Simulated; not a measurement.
# Photoemission of amorphous In2O3, part 7 of 7

Aim: make a small model of amorphous In2O3 and see how disorder spreads its core levels and valence spectrum. Spin–orbit coupling is left out of the bands throughout.

DFT, PBE, plane-wave PAW, scalar-relativistic; PAW set soft_1.

So far, gap on the k-mesh (eV): step 7 (valence states) 0.788.

## 9. Z+1 stand-in on atom 16

System of this step: In14O20F. The cell holds 35 atoms: 14 In, 20 O and 1 F. Its edges and angles: a = 7.959 Å, b = 7.959 Å, c = 7.959 Å, α = 90.0°, β = 90.0°, γ = 90.0°.

The same swap on atom 16.

File input.yaml:

```yaml
crystal:
  lattice:
    - [7.9594452596, 0.0, 0.0]
    - [0.0, 7.9594452596, 0.0]
    - [0.0, 0.0, 7.9594452596]
  atoms:
    - { symbol: In, position: [0.3141609476, 0.4288581209, 0.2993183371] }
    - { symbol: In, position: [0.2772896453, 1.0957512765, 0.6008064109] }
    - { symbol: In, position: [-0.0159076773, 0.8460682075, 0.8724916706] }
    - { symbol: In, position: [0.5924250012, 0.1652983834, 0.29817244] }
    - { symbol: In, position: [0.9737483878, 0.4656653104, 0.9557381111] }
    - { symbol: In, position: [0.6767011616, 0.6504728575, 0.2165148084] }
    - { symbol: In, position: [0.2175124965, 0.1649331777, 0.9983559165] }
    - { symbol: In, position: [0.2365814826, 0.7911062164, 0.2982856445] }
    - { symbol: In, position: [0.3174722938, 0.5394744939, 0.7338349896] }
    - { symbol: In, position: [-0.0385801135, 0.4980224542, 0.5197554243] }
    - { symbol: In, position: [0.8221892217, 1.1587299961, 0.6821303108] }
    - { symbol: In, position: [-0.0434471176, 0.0594671166, 0.2631535243] }
    - { symbol: In, position: [0.5508207695, 0.9051565613, 0.9576787475] }
    - { symbol: In, position: [0.5994322749, 0.7876397554, 0.581789178] }
    - { symbol: O, position: [-0.1650642786, 0.6726220696, 0.015397153] }
    - { symbol: F, position: [0.0685246, 0.0811484592, 0.7713903473] }
    - { symbol: O, position: [0.1164624439, -0.083560503, 0.0899556938] }
    - { symbol: O, position: [0.5106186254, 0.6914442439, 0.8048185879] }
    - { symbol: O, position: [0.0889234826, 0.5606562753, 0.289308541] }
    - { symbol: O, position: [0.1063913004, 0.952566553, 0.453214962] }
    - { symbol: O, position: [0.8372500646, 0.2338303818, 0.4304061587] }
    - { symbol: O, position: [0.5689420184, 0.4147429225, 0.2322954538] }
    - { symbol: O, position: [0.0735851931, 0.6464383072, 0.7304299321] }
    - { symbol: O, position: [0.7509253257, 0.9306642362, 0.7729939976] }
    - { symbol: O, position: [-0.2054105539, 0.6926129415, 0.4435963066] }
    - { symbol: O, position: [0.9654779432, 0.2385607711, 1.0755726518] }
    - { symbol: O, position: [0.7168510099, 0.9747823181, 0.1694694167] }
    - { symbol: O, position: [0.2413449993, 0.4318627997, 0.9659305215] }
    - { symbol: O, position: [0.5235301976, 0.0345417744, 0.5173038832] }
    - { symbol: O, position: [-0.1726868612, 0.4062359409, 0.7365561602] }
    - { symbol: O, position: [0.4161213096, 0.0957410724, 0.8436753881] }
    - { symbol: O, position: [0.3256035633, 0.1672857805, 0.2467971075] }
    - { symbol: O, position: [0.2263706919, 0.3531832226, 0.5594800092] }
    - { symbol: O, position: [0.4479713743, 0.7606088048, 0.1501050773] }
    - { symbol: O, position: [0.3902066439, 0.6495724203, 0.4776115365] }
kpoints:
  mp_grid: { grid: [2, 2, 2] }
scf:
  occupations: { method: fermi_dirac, width: 0.03 }
  n_extra_bands: 27
hamiltonian:
  xc: pbe
  pseudopotentials: { kind: paw, paw: { folder: soft_1 } }
output:
  forces: true
  stress: true
```

Launch:

```bash
$ dft run input.yaml --threads 8 --pin off --max-ram 23552MiB --backend cpu --events-out ev --progress --plain --runs-dir out
```

Numbers of over 12 decimals in the logs are rounded to 6 here.

What it wrote:

```text
[...]
Crystal: 35 atoms, lattice volume = 504.253 Å³
Basis set: ecut = 420 eV, 9795 PW (Γ), exchange–correlation on 108×108×108 points (8 copies of the dense FFT grid, shifted against one another)
Bands: 182, of which v1, the nominal top of the filled ones, is band 155 counted from 1 (154 counted from 0)
Symmetry: 1 space group operations
[...]
k-points: 8
[...]
atom  32  O     -0.16475578    -0.06968446    -0.12335125
  atom  33  O     -0.19453644    -0.37569089     0.26544041
  atom  34  O     -0.10108100     0.03138263    -0.02110307
  atom  35  O     -0.06989470    -0.03486587     0.03720393
  max |Σ_I F_I| component: 3.61e-5 eV/Å
--- Stress (GPa, compression-positive) ---
        7.394427      -1.456967      -1.954185
       -1.456968       9.075818      -0.357086
       -1.954186      -0.357086       6.894661
  P = ⅓ Tr σ = 7.7883 GPa (77.883 kbar)
[key lines of the parts left out:]
SCF converged after 11 iterations
Free energy (F): -90522.855160 eV
Fermi energy:    9.728153 eV
```

Elapsed: 5.8 s, on 8 threads of Intel Xeon at 2.60GHz (Ice Lake), shared host; peak memory 3.2 GiB.

This step gave:

| Item | Value |
| --- | --- |
| free energy | -90522.8552 eV |
| energy at zero smearing | -90522.8519 eV |
| smearing term TS | 0.006543 eV |
| Fermi energy | 9.728 eV |
| pressure | 7.788 GPa |

The run ends at a pressure of 7.79 GPa, with forces up to 2.2 eV/Å.

## 10. Z+1 stand-in on atom 17

System of this step: In14O20F. The cell holds 35 atoms: 14 In, 20 O and 1 F. Its edges and angles: a = 7.959 Å, b = 7.959 Å, c = 7.959 Å, α = 90.0°, β = 90.0°, γ = 90.0°.

The same swap on atom 17.

Changes to input.yaml since step 9:

```diff
@@ -21,4 +21,4 @@
     - { symbol: O, position: [-0.1650642786, 0.6726220696, 0.015397153] }
-    - { symbol: F, position: [0.0685246, 0.0811484592, 0.7713903473] }
-    - { symbol: O, position: [0.1164624439, -0.083560503, 0.0899556938] }
+    - { symbol: O, position: [0.0685246, 0.0811484592, 0.7713903473] }
+    - { symbol: F, position: [0.1164624439, -0.083560503, 0.0899556938] }
     - { symbol: O, position: [0.5106186254, 0.6914442439, 0.8048185879] }
```

What it wrote:

```text
[...]
Crystal: 35 atoms, lattice volume = 504.253 Å³
Basis set: ecut = 420 eV, 9795 PW (Γ), exchange–correlation on 108×108×108 points (8 copies of the dense FFT grid, shifted against one another)
Bands: 182, of which v1, the nominal top of the filled ones, is band 155 counted from 1 (154 counted from 0)
Symmetry: 1 space group operations
[...]
k-points: 8
[...]
atom  32  O     -0.43880558    -0.43983114    -0.35172474
  atom  33  O     -0.04038371    -0.04450692    -0.03655887
  atom  34  O     -0.63413232     0.19922761    -0.01617274
  atom  35  O     -0.06654624     0.03143115    -0.04067294
  max |Σ_I F_I| component: 7.26e-5 eV/Å
--- Stress (GPa, compression-positive) ---
        6.662783      -1.759745      -1.752033
       -1.759745       9.099404       0.143533
       -1.752033       0.143533       7.657273
  P = ⅓ Tr σ = 7.8065 GPa (78.065 kbar)
[key lines of the parts left out:]
SCF converged after 11 iterations
Free energy (F): -90522.753554 eV
Fermi energy:    9.732162 eV
```

The job ended after 6 s (8 threads; peak memory 3.2 GiB; 43 s of CPU time).

This step gave:

```
free energy             : -90522.7536 eV
energy at zero smearing : -90522.7511 eV
smearing term TS        : 0.004863 eV
Fermi energy            : 9.732 eV
pressure                : 7.806 GPa
```

The run ends at a pressure of 7.81 GPa, with forces up to 2.2 eV/Å.

## 11. Shifts from the Z+1 runs

An atom with a screened core hole acts like the next element, so the difference of two such total energies is the shift between the two sites; positive is more bound. Shifts count from the last listed atom of each element.

```csv
atom,region,replaced by,shell meant,free energy (eV),shift (eV)
O15,-,F,1s,-90522.899,-0.15
O16,-,F,1s,-90522.855,-0.10
O17,-,F,1s,-90522.754,+0.00
```

The stand-in's nearest image is 8.0 Å away. The method gives no absolute levels and the same shift for every shell of an atom.

## 12. Outcome

* strongest listed peak within 13 eV of the zero, at 1486.7 eV: 12.4 eV binding, mostly In 4d
* strongest listed peak within 13 eV of the zero, at 21.2 eV: 0.6 eV binding, mostly O 2p
* spread of the O level over the listed sites: 0.15 eV

Over the listed sites the core levels spread as follows: O 0.15 eV. At 21.2 eV the valence spectrum has its highest listed peak within 10.8 eV at 0.6 eV (O 2p). At 1486.7 eV the valence spectrum has its highest listed peak within 13 eV at 12.4 eV (In 4d). The shell named is the one with most of the intensity, cross sections included, not always the one with most states there. Semilocal functionals put filled localised shells such as In 4d too near the top of the filled states. The spectra rest on a 2×2×2 mesh, so closely spaced maxima can be ripples of the mesh. Spin–orbit coupling is left out, which matters for the heavy atoms here. The dynamics last under a picosecond in a cell of a few dozen atoms, so the model holds more coordination defects than a real glass, and only a few sites got holes.

[Logs are printed without paths, hosts, clocks, repeated set-up lines and the standing remarks that a program may print on its own settings, such as how far it seeks lower states.]

[Hosts, paths, dates, database ids (printed as entryN), source tags and the programs' standing remarks are cut or masked in the printed files.]

[Maps of the electrostatic potential energy from the program leave out the sawtooth potential of an applied field or a dipole correction, so their vacuum need not be flat; work functions include it.]
